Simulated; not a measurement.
# Os chain started as a dimerised line: period, moment and channels by functional

How many channels does the Os chain started as a dimerised line carry, and how sure is the answer?

Main program and level: unnamed code; DFT PBE, plane waves, PAW; relaxation of a chain's period, in the first sound run; inputs show where later runs differ.

## (1) Starting point

The cell holds 2 atoms: 2 Os. Cell: a = 7.500 Å, b = 7.500 Å, c = 5.472 Å, α = 90.0°, β = 90.0°, γ = 90.0°. Vacuum lies along a and b. The structure's axis is c.

## (2) Relaxing the period, level PBE, cutoff 420 eV

Band widths follow the bond lengths, so the chain is relaxed first. The atoms and the third cell vector are free; the box across stays fixed as vacuum. Moments are seeded so that a magnetic state can form if it lies lower. A Fermi-Dirac smearing is set since the result may be a metal. The pressure printed is a third of the stress's trace over the whole box, vacuum included; only the stress along the axis is relaxed.

Input file input.yaml:

```yaml
crystal:
  lattice:
    - [7.5, 0.0, 0.0]
    - [0.0, 7.5, 0.0]
    - [0.0, 0.0, 5.472]
  atoms:
    - { symbol: Os, position: [0.5, 0.5, 0.0], spin: 1.5 }
    - { symbol: Os, position: [0.5, 0.5, 0.45], spin: 1.5 }
magnetization:
  spin_polarized: true
kpoints:
  mp_grid: { grid: [1, 1, 15] }
scf:
  occupations: { method: fermi_dirac, width: 0.05 }
hamiltonian:
  xc: pbe
relax:
  cell: { fix: [a, b, alpha, beta, gamma] }
  max_steps: 60
```

The run is started by

```bash
$ dft run input.yaml --threads 4 --pin off --max-ram 8192MiB --backend cpu --events-out ev --progress --plain --runs-dir out
```

Numbers of over 12 decimals in the logs are rounded to 6 here.

The program printed:

```text
Engine: dft, aarch64-unknown-linux-gnu
Pseudopotentials: kind: paw
Pseudopotential: Os, paw, valence charge 16, recommended cutoff 420 eV (normal), Os.paw
Functional definition: PBE
  parameter kappa = 0.804
  parameter beta = 0.066725
  exchange = pbe_x(kappa = kappa, mu = beta*pi^2/3)
  correlation = pbe_c(beta = beta)
Crystal: 2 atoms, lattice volume = 307.800 Å³
Basis set: ecut = 420 eV, 6059 PW (Γ), exchange–correlation on 108×108×80 points (8 copies of the dense FFT grid, shifted against one another)
Bands: 22, of which v1, the nominal top of the filled ones, is band 16 counted from 1 (15 counted from 0)
Symmetry: 16 space group operations
Space group: P4/mmm (ITA 123), of the structure as read, at distance tolerance 6.8e-5 Å
Magnetic group: BNS 123.339 (UNI 999), of the structure as read, at distance tolerance 6.8e-5 Å
k-points: 8 of 15
Non-local potential: Os, projectors of the file, l = 0: 3, l = 1: 2, l = 2: 2, l = 3: 1
PAW form: soft (Blöchl's): semilocal exchange-correlation on the pseudo side does not see the compensation charge
PAW one-centre angular grid: Os, 590 points (default); XC on 64 Gauss nodes
Initial density: superposition of atomic densities (neutral atoms: chi_scale 0, normalization atom)
Starting moments: Σ|m| = 3 μB on 2 of 2 sites
Initial wavefunctions: pseudopotential atomic-orbital guess
Functional: x = pbe(κ = 0.804, μ = 0.219515), c = pbe(β = 0.066725)
SCF iter   1: F=—  HF=-22756.699156 eV  |F-HF|=—  |Δ(HF+E_count)|=         —  Δρ=1.25e-2 (↑1.25e-2 ↓9.89e-3)  dr2=1.12e0  dr2_m=1.97e-1  M=3.679 μB ∫|m|=3.684 μB  β_m=0.30  ethr=3.10e-3  ⟨swp⟩=6.5  Hψ=1628  notcnv=0
Mixer restart at iter 1: flushing history
preconditioner: auto → LDOS  [metal: Δε(μ)=0.056 eV  Ē_g=3.230 eV  σ=0.050 eV  W_gap=0.27  n_scr=30 (ndim 8)  ℏωp=8.5 eV  f_vac=0.658  D(μ)=10.24/eV (n_scr^D=76)]
spin=Collinear: LDOS preconditioning applied to the charge; magnetization (m = ρ↑ − ρ↓) channel mixes plain (no charge-response kernel on spin).
SCF iter   2: F=—  HF=-22756.842153 eV  |F-HF|=—  |Δ(HF+E_count)|=   1.43e-1  Δρ=9.70e-3 (↑9.70e-3 ↓7.64e-3)  dr2=2.29e-1  dr2_m=1.64e-1  M=3.902 μB ∫|m|=3.907 μB  β_m=0.47  ethr=3.10e-3  ⟨swp⟩=2.0  Hψ=643  notcnv=0  defer=3
SCF iter   3: F=—  HF=-22757.479271 eV  |F-HF|=—  |Δ(HF+E_count)|=         —  Δρ=1.24e-2 (↑8.46e-3 ↓1.24e-2)  dr2=9.63e-2  dr2_m=2.70e-1  M=5.122 μB ∫|m|=5.131 μB  β_m=1.00  ethr=7.15e-4  ⟨swp⟩=2.3  Hψ=581  notcnv=0  defer=2
Mixer restart at iter 3: flushing history
SCF iter   4: F=—  HF=-22757.475101 eV  |F-HF|=—  |Δ(HF+E_count)|=   4.17e-3  Δρ=2.91e-3 (↑1.54e-3 ↓2.91e-3)  dr2=1.99e-2  dr2_m=1.08e-2  M=5.342 μB ∫|m|=5.374 μB  β_m=0.47  ethr=1.56e-4  ⟨swp⟩=2.8  Hψ=826  notcnv=0  defer=2
SCF iter   5: F=—  HF=-22757.488346 eV  |F-HF|=—  |Δ(HF+E_count)|=   1.32e-2  Δρ=2.45e-3 (↑1.41e-3 ↓2.45e-3)  dr2=7.93e-3  dr2_m=8.30e-3  M=5.409 μB ∫|m|=5.445 μB  β_m=0.61  ethr=6.22e-5  ⟨swp⟩=2.2  Hψ=549  notcnv=0  defer=3
SCF iter   6: F=—  HF=-22757.505278 eV  |F-HF|=—  |Δ(HF+E_count)|=   1.69e-2  Δρ=9.00e-4 (↑4.22e-4 ↓9.00e-4)  dr2=9.83e-4  dr2_m=9.95e-4  M=5.482 μB ∫|m|=5.530 μB  β_m=0.75  ethr=2.48e-5  ⟨swp⟩=2.0  Hψ=661  notcnv=0  defer=3
SCF iter   7: F=—  HF=-22757.507002 eV  |F-HF|=—  |Δ(HF+E_count)|=   1.72e-3  Δρ=1.54e-4 (↑1.36e-4 ↓1.54e-4)  dr2=2.24e-4  dr2_m=2.30e-5  M=5.506 μB ∫|m|=5.559 μB  β_m=0.69  ethr=3.07e-6  ⟨swp⟩=2.2  Hψ=666  notcnv=0  defer=3
SCF iter   8: F=—  HF=-22757.507001 eV  |F-HF|=—  |Δ(HF+E_count)|=   1.28e-6  Δρ=4.77e-5 (↑4.11e-5 ↓4.77e-5)  dr2=1.91e-5  dr2_m=3.04e-6  M=5.503 μB ∫|m|=5.556 μB  β_m=0.69  ethr=7.01e-7  ⟨swp⟩=2.1  Hψ=514  notcnv=0  defer=3
SCF iter   9: F=—  HF=-22757.506998 eV  |F-HF|=—  |Δ(HF+E_count)|=   3.32e-6  Δρ=3.03e-5 (↑1.14e-5 ↓3.03e-5)  dr2=1.40e-6  dr2_m=9.97e-7  M=5.503 μB ∫|m|=5.555 μB  β_m=0.84  ethr=5.96e-8  ⟨swp⟩=2.0  Hψ=479  notcnv=0  defer=3
SCF iter  10: F=—  HF=-22757.507001 eV  |F-HF|=—  |Δ(HF+E_count)|=   3.27e-6  Δρ=4.02e-6 (↑3.28e-6 ↓4.02e-6)  dr2=5.13e-8  dr2_m=2.57e-8  M=5.503 μB ∫|m|=5.555 μB  β_m=0.89  ethr=4.38e-9  ⟨swp⟩=2.0  Hψ=576  notcnv=0  defer=3
SCF iter  11: F=-22757.507001 eV  HF=-22757.507001 eV  |F-HF|=6.26e-10  |Δ(HF+E_count)|=   3.97e-8  Δρ=7.72e-7 (↑4.62e-7 ↓7.72e-7)  dr2=1.64e-9  dr2_m=5.21e-10  M=5.503 μB ∫|m|=5.555 μB  ethr=1.60e-10  ⟨swp⟩=2.1  Hψ=1257  notcnv=0
SCF 1 converged in 11 iterations: F = -22757.507001 eV  dr2 = 1.64e-9
  greatest PAW one-centre occupation: 1.000 electrons in one spin orbital (limit 2), on the Os atom at site 1 (counted from 0), in its partial waves of l = 0
relax step   1: F+E_penalty+E_count = -22757.50700104 eV  Δ(F+E_penalty+E_count) = +0.000e0 eV  max|allowed force component| = 2.047e0 eV/Å  Δτ_max = 0.0000 Å  P = -2.390 GPa  Ω = 307.800 Å³  fix = [a, b, alpha, beta, gamma]  reactions: a -0.167, b -0.167 GPa  (11 SCF iters, dr2 threshold 1.00e-7 eV, accepted)
Crystal: 2 atoms, lattice volume = 292.807 Å³
Basis set: ecut = 420 eV, 5745 PW (Γ), exchange–correlation on 108×108×80 points (8 copies of the dense FFT grid, shifted against one another)
Initial density: handed on by an earlier stage of this run
Starting moments: Σ|m| = 3 μB on 2 of 2 sites; this step starts from the density that it was given
Initial wavefunctions: those handed on with the density
iter 1 solved again at ethr=1.34e-3 eV; its pass at ethr=3.10e-3 eV (dr2=4.29e-1 eV) is discarded
SCF iter   1: F=—  HF=-22758.273544 eV  |F-HF|=—  |Δ(HF+E_count)|=         —  Δρ=1.25e-2 (↑1.07e-2 ↓1.25e-2)  dr2=4.30e-1  dr2_m=2.44e-1  M=4.213 μB ∫|m|=4.306 μB  β_m=0.30  ethr=1.34e-3  ⟨swp⟩=1.0  Hψ=1986  notcnv=0
preconditioner: auto → LDOS  [metal: Δε(μ)=0.019 eV  Ē_g=4.008 eV  σ=0.050 eV  W_gap=0.10  n_scr=38 (ndim 8)  ℏωp=8.7 eV  f_vac=0.669  D(μ)=4.62/eV (n_scr^D=22)]
spin=Collinear: LDOS preconditioning applied to the charge; magnetization (m = ρ↑ − ρ↓) channel mixes plain (no charge-response kernel on spin).
SCF iter   2: F=—  HF=-22758.248282 eV  |F-HF|=—  |Δ(HF+E_count)|=   2.53e-2  Δρ=8.68e-3 (↑7.56e-3 ↓8.68e-3)  dr2=1.15e-1  dr2_m=1.30e-1  M=4.172 μB ∫|m|=4.263 μB  β_m=0.53  ethr=1.34e-3  ⟨swp⟩=1.9  Hψ=445  notcnv=0
SCF iter   3: F=—  HF=-22758.294675 eV  |F-HF|=—  |Δ(HF+E_count)|=   4.64e-2  Δρ=4.26e-3 (↑3.14e-3 ↓4.26e-3)  dr2=9.96e-3  dr2_m=3.21e-2  M=3.882 μB ∫|m|=3.973 μB  β_m=0.72  ethr=3.59e-4  ⟨swp⟩=2.2  Hψ=593  notcnv=0
SCF iter   4: F=—  HF=-22758.337256 eV  |F-HF|=—  |Δ(HF+E_count)|=   4.26e-2  Δρ=1.62e-3 (↑1.62e-3 ↓1.45e-3)  dr2=1.83e-3  dr2_m=4.98e-3  M=3.553 μB ∫|m|=3.650 μB  β_m=0.86  ethr=3.11e-5  ⟨swp⟩=2.0  Hψ=828  notcnv=0  defer=4
[...]
relax step   8: F+E_penalty+E_count = -22758.65630163 eV  Δ(F+E_penalty+E_count) = +4.207e-1 eV  max|allowed force component| = 6.106e0 eV/Å  Δτ_max = 0.1980 Å  P = +2.369 GPa  Ω = 253.828 Å³  energy of the carried Pulay correction = +2.069e-3 eV  fix = [a, b, alpha, beta, gamma]  (8 SCF iters, dr2 threshold 2.00e-7 eV, rejected (line search))
relax step   9: F+E_penalty+E_count = -22759.17477979 eV  Δ(F+E_penalty+E_count) = -9.780e-2 eV  max|allowed force component| = 4.455e-1 eV/Å  Δτ_max = 0.0425 Å  P = -0.793 GPa  Ω = 255.565 Å³  energy of the carried Pulay correction = +1.996e-3 eV  fix = [a, b, alpha, beta, gamma]  reactions: a -0.145, b -0.145 GPa  (68 SCF iters, accepted)
relax step  10: F+E_penalty+E_count = -22759.19901189 eV  Δ(F+E_penalty+E_count) = -2.423e-2 eV  max|allowed force component| = 7.199e-2 eV/Å  Δτ_max = 0.0158 Å  P = -0.365 GPa  Ω = 253.509 Å³  energy of the carried Pulay correction = +2.082e-3 eV  fix = [a, b, alpha, beta, gamma]  reactions: a -0.145, b -0.145 GPa  (10 SCF iters, dr2 threshold 2.00e-7 eV, accepted)
relax step  11: F+E_penalty+E_count = -22759.20208879 eV  Δ(F+E_penalty+E_count) = -3.077e-3 eV  max|allowed force component| = 1.207e-2 eV/Å  Δτ_max = 0.0022 Å  P = -0.093 GPa  Ω = 252.350 Å³  energy of the carried Pulay correction = +2.131e-3 eV  fix = [a, b, alpha, beta, gamma]  reactions: a -0.145, b -0.145 GPa  (9 SCF iters, dr2 threshold 2.00e-7 eV, accepted)
relax step  12: F+E_penalty+E_count = -22759.20209150 eV  Δ(F+E_penalty+E_count) = -2.709e-6 eV  max|allowed force component| = 2.126e-3 eV/Å  Δτ_max = 0.0004 Å  P = -0.096 GPa  Ω = 252.362 Å³  energy of the carried Pulay correction = +2.131e-3 eV  fix = [a, b, alpha, beta, gamma]  reactions: a -0.145, b -0.145 GPa  (5 SCF iters, dr2 threshold 9.10e-9 eV, accepted)
Basis set: ecut = 420 eV, 4975 PW (Γ), exchange–correlation on 108×108×60 points (8 copies of the dense FFT grid, shifted against one another)
Initial wavefunctions: pseudopotential atomic-orbital guess (no wavefunctions were taken with the density)
iter 1 solved again at ethr=1.21e-7 eV; its pass at ethr=3.10e-3 eV (dr2=3.87e-5 eV) is discarded
SCF iter   1: F=—  HF=-22759.199875 eV  |F-HF|=—  |Δ(HF+E_count)|=         —  Δρ=9.89e-5 (↑9.89e-5 ↓9.89e-5)  dr2=1.57e-5  dr2_m=2.96e-11  M=-0.000 μB ∫|m|=0.000 μB  β_m=0.65  ethr=1.21e-7  ⟨swp⟩=3.8  Hψ=2736  notcnv=0
preconditioner: auto → Resta (q_TF=auto, 1.934 Å⁻¹)  ε∞=5.0  [insulator: Δε(μ)=0.148 eV  Ē_g=4.664 eV  σ=0.050 eV  W_gap=0.63  n_scr=38 (ndim 8)  ℏωp=9.3 eV  f_vac=0.674  D(μ)=4.79/eV (n_scr^D=30)  ε∞_Penn≈5.0  vacuum switching on, ρ_ref=1.6e-3 e/Å³]
spin=Collinear: Resta preconditioning applied to the charge; magnetization (m = ρ↑ − ρ↓) channel mixes plain (no charge-response kernel on spin).
SCF iter   2: F=—  HF=-22759.199640 eV  |F-HF|=—  |Δ(HF+E_count)|=   2.36e-4  Δρ=3.59e-5 (↑3.59e-5 ↓3.59e-5)  dr2=1.98e-6  dr2_m=6.33e-12  M=-0.000 μB ∫|m|=0.000 μB  β_m=0.56  ethr=4.92e-8  ⟨swp⟩=3.0  Hψ=622  notcnv=0
SCF iter   3: F=—  HF=-22759.199644 eV  |F-HF|=—  |Δ(HF+E_count)|=   4.76e-6  Δρ=1.36e-5 (↑1.36e-5 ↓1.36e-5)  dr2=4.12e-7  dr2_m=1.75e-12  M=-0.000 μB ∫|m|=0.000 μB  β_m=0.78  ethr=6.19e-9  ⟨swp⟩=2.8  Hψ=486  notcnv=0
SCF iter   4: F=—  HF=-22759.199646 eV  |F-HF|=—  |Δ(HF+E_count)|=   1.78e-6  Δρ=2.81e-6 (↑2.81e-6 ↓2.81e-6)  dr2=7.05e-8  dr2_m=2.17e-13  M=-0.000 μB ∫|m|=0.000 μB  β_m=0.89  ethr=1.29e-9  ⟨swp⟩=2.0  Hψ=482  notcnv=0
SCF iter   5: F=—  HF=-22759.199646 eV  |F-HF|=—  |Δ(HF+E_count)|=   1.82e-7  Δρ=2.53e-7 (↑2.50e-7 ↓2.53e-7)  dr2=1.45e-9  dr2_m=1.88e-14  M=-0.000 μB ∫|m|=0.000 μB  β_m=0.94  ethr=2.20e-10  ⟨swp⟩=2.6  Hψ=612  notcnv=0
SCF iter   6: F=—  HF=-22759.199646 eV  |F-HF|=—  |Δ(HF+E_count)|=   2.42e-9  Δρ=1.35e-7 (↑1.35e-7 ↓1.32e-7)  dr2=1.96e-10  dr2_m=1.62e-14  M=-0.000 μB ∫|m|=0.000 μB  β_m=0.97  ethr=4.55e-12  ⟨swp⟩=2.0  Hψ=470  notcnv=0
SCF iter   7: F=—  HF=-22759.199646 eV  |F-HF|=—  |Δ(HF+E_count)|=  5.46e-10  Δρ=1.50e-8 (↑1.50e-8 ↓1.50e-8)  dr2=8.76e-12  dr2_m=2.02e-15  M=-0.000 μB ∫|m|=0.000 μB  β_m=0.99  ethr=1.00e-12  ⟨swp⟩=2.6  Hψ=604  notcnv=0
SCF iter   8: F=-22759.199646 eV  HF=-22759.199646 eV  |F-HF|=3.64e-12  |Δ(HF+E_count)|=  7.28e-12  Δρ=4.98e-9 (↑4.68e-9 ↓4.98e-9)  dr2=3.21e-13  dr2_m=1.95e-16  M=-0.000 μB ∫|m|=0.000 μB  ethr=1.00e-12  ⟨swp⟩=4.0  Hψ=1282  notcnv=0
the starting moments were not kept: the SCF closed with an absolute magnetisation of 1.5e-7 μB, where they sum to 3 μB in size (2 sites). That is at most 0.1 of that sum. Measured as dr2_m measures the in/out step, that magnetisation stands 4.0e-15 eV from none, at or under the dr2_threshold of 2.0e-11 eV: it is no larger than a step whose dr2_m would equal this threshold.
SCF 13 converged in 8 iterations: F = -22759.199646 eV  dr2 = 3.21e-13
relax step  13: F+E_penalty+E_count = -22759.19964640 eV  Δ(F+E_penalty+E_count) = +2.445e-3 eV  max|allowed force component| = 2.123e-3 eV/Å  Δτ_max = 0.0000 Å  P = -0.097 GPa  Ω = 252.362 Å³  fix = [a, b, alpha, beta, gamma]  reactions: a -0.144, b -0.144 GPa  stress off target by 4.52e-3 GPa on what of the cell is left free  SCF on the basis re-selected at this cell (its energy is not comparable with the rows above)  (8 SCF iters)
basis re-selected at this cell: Δ(F+E_penalty+E_count) = +2.445e-3 eV, ΔP = -0.001 GPa vs the last step (what re-selecting the basis moved, of the pressure what is left beyond the Pulay correction that the steps carried, after the strain that the cell walked since its last selection, with what the two solves' SCF thresholds leave and, on support functions, any second-order correction that the steps lacked; it is no measure of the basis error at this ecutwfc). The dense FFT grid was sized anew with the basis: this SCF ran on 54×54×30 points, the steps before it on 54×54×40, so part of this shift can come from that change (see relax.cell in the input reference). [rest of the remark cut]
SCF converged after 8 iterations
Magnetization: -0.0000 μB (16.0000 up, 16.0000 down)
Absolute magnetization: 0.0000 μB (∫|ρ↑−ρ↓|, with the PAW one-centre terms)
Spin contamination: 0.0000 ħ² per cell (⟨S²⟩ above its minimum at these occupations)
Per-site moments (μB) at R_I (Å): [(-5.112894149875717e-8, 0.925292), (-5.112894153930291e-8, 0.925292)]
Free energy (F): -22759.199646 eV
Harris-Foulkes:  -22759.199646 eV  (|F-HF|=3.64e-12)
Internal energy: -22759.158795 eV  (E = F + TS)
E sigma→0 (E₀):  -22759.179221 eV
Entropy (-TS):   -0.040852 eV (-20.426 meV/atom)
Fermi energy:    -1.917180 eV
--- Per-component energies (eV) ---
  E_band       = -979.291877
  E_kinetic    = 1122.107651
  E_local      = -8096.277702  (includes V_loc(G=0)·N_el)
  E_nonlocal   = 0.157879
  E_hartree    = 3485.486401
  E_xc         = -524.592586
  E_vxc        = -555.669468  (∫ρ·V_xc dr)
  E_paw        = -18024.715392  (= ΣΔE_a)
  E_vpaw       = -420.582929  (= ΣTr[D̂ρ^β])
  E_aug_tail   = -0.000141  (compensation charges beyond the density's cutoff)
  E_ewald      = -721.324906
  E_smearing   = -0.040852  (= −TS)
  E_closure    = -0.000000  (closes the sum)
  Σ components = -22759.199646   (vs F -22759.199646, Δ=0.00e0)
--- Forces (eV/Å), atoms counted from 1 ---
  atom   1  Os     0.00000000     0.00000000     0.00212338
  atom   2  Os    -0.00000000     0.00000000    -0.00212338
  max |Σ_I F_I| component: 6.31e-30 eV/Å
--- Stress (GPa, compression-positive) ---
       -0.143900       0.000000       0.000000
        0.000000      -0.143900       0.000000
        0.000000       0.000000      -0.004521
  P = ⅓ Tr σ = -0.0974 GPa (-0.974 kbar)
--- Relaxed structure (12 steps of the walk, 10 accepted, 1 SCFs on fresh bases) ---
  F+E_penalty+E_count = -22759.19964640 eV   max|allowed force component| = 2.123e-3 eV/Å   (the final SCF, on the basis selected at the relaxed cell)
  cell:  # Å, volume = 252.3620 Å³
    - [7.5, 0.0, 0.0]
    - [0.0, 7.5, 0.0]
    - [0.0, 0.0, 4.486435]
  atoms:
    - { symbol: Os, position: [0.5, 0.5, -0.025010] }
    - { symbol: Os, position: [0.5, 0.5, 0.475010] }
```

The job ended after 48 s (4 threads of Arm Neoverse V2, shared host; peak memory 0.67 GiB).

Step by step:

```
step  energy less that of the first step (eV)  largest force component (eV/Å)  pressure (GPa)  volume (Å³)
   1                                   0.0000                          2.0472           -2.39       307.80
   2                                  -0.8385                          1.3857           -1.89       292.81
   3                                   0.5104                         15.7837            5.03       277.47
   4                                  -1.0342                          0.5190           -1.44       285.34
   5                                  -1.1843                          0.3742           -0.93       277.84
   6                                  -1.3893                          1.4890           -0.52       266.78
   7                                  -1.5700                          1.6850            1.00       251.68
   8                                  -1.1493                          6.1063            2.37       253.83
   9                                  -1.6678                          0.4455           -0.79       255.56
  10                                  -1.6920                          0.0720           -0.37       253.51
  11                                  -1.6951                          0.0121           -0.09       252.35
  12                                  -1.6951                          0.0021           -0.10       252.36
 13*                                  -1.6926                          0.0021           -0.10       252.36
```

Relaxation steps marked * repeat the geometry before them on a plane-wave basis chosen anew for their cell, so energy and pressure can jump there. Relaxation steps 3, 8 were tried and not accepted.

Forces are held to the 16 operations that the run works with; a distortion that breaks them can't arise in this run.

```
cell as run  before  after   change
      c (Å)   5.472  4.486  -18.0 %
```

The atoms that moved most (Å, along periodic axes as changes of fractional coordinates times the final cell, across vacuum about the mean position):

```
atom     dx     dy      dz  length
 Os1  0.000  0.000  -0.112   0.112
 Os2  0.000  0.000   0.112   0.112
```

The relaxed structure:

```
Os
1.0
     7.50000    0.00000    0.00000
     0.00000    7.50000    0.00000
     0.00000    0.00000    4.48644
Os
2
Cartesian
  3.7500 3.7500 -0.1122
  3.7500 3.7500 2.1311
```

Numbers from this step:

```yaml
energy_at_zero_smearing: -22759.1792 eV
cell_length_along_the_wire: 4.486 Å
```

The cell's length comes to 4.486 Å with no moment. The two atoms stand evenly on a line, so the true period is half of it. That is -18 % against the start, more than a small adjustment.

(Continued in part 2 of 4.)

[Logs are printed without paths, hosts, clocks, repeated set-up lines and the standing remarks that a program may print on its own settings, such as how far it seeks lower states.]

[Hosts, paths, dates, database ids (printed as entryN), source tags and the programs' standing remarks are cut or masked in the printed files.]
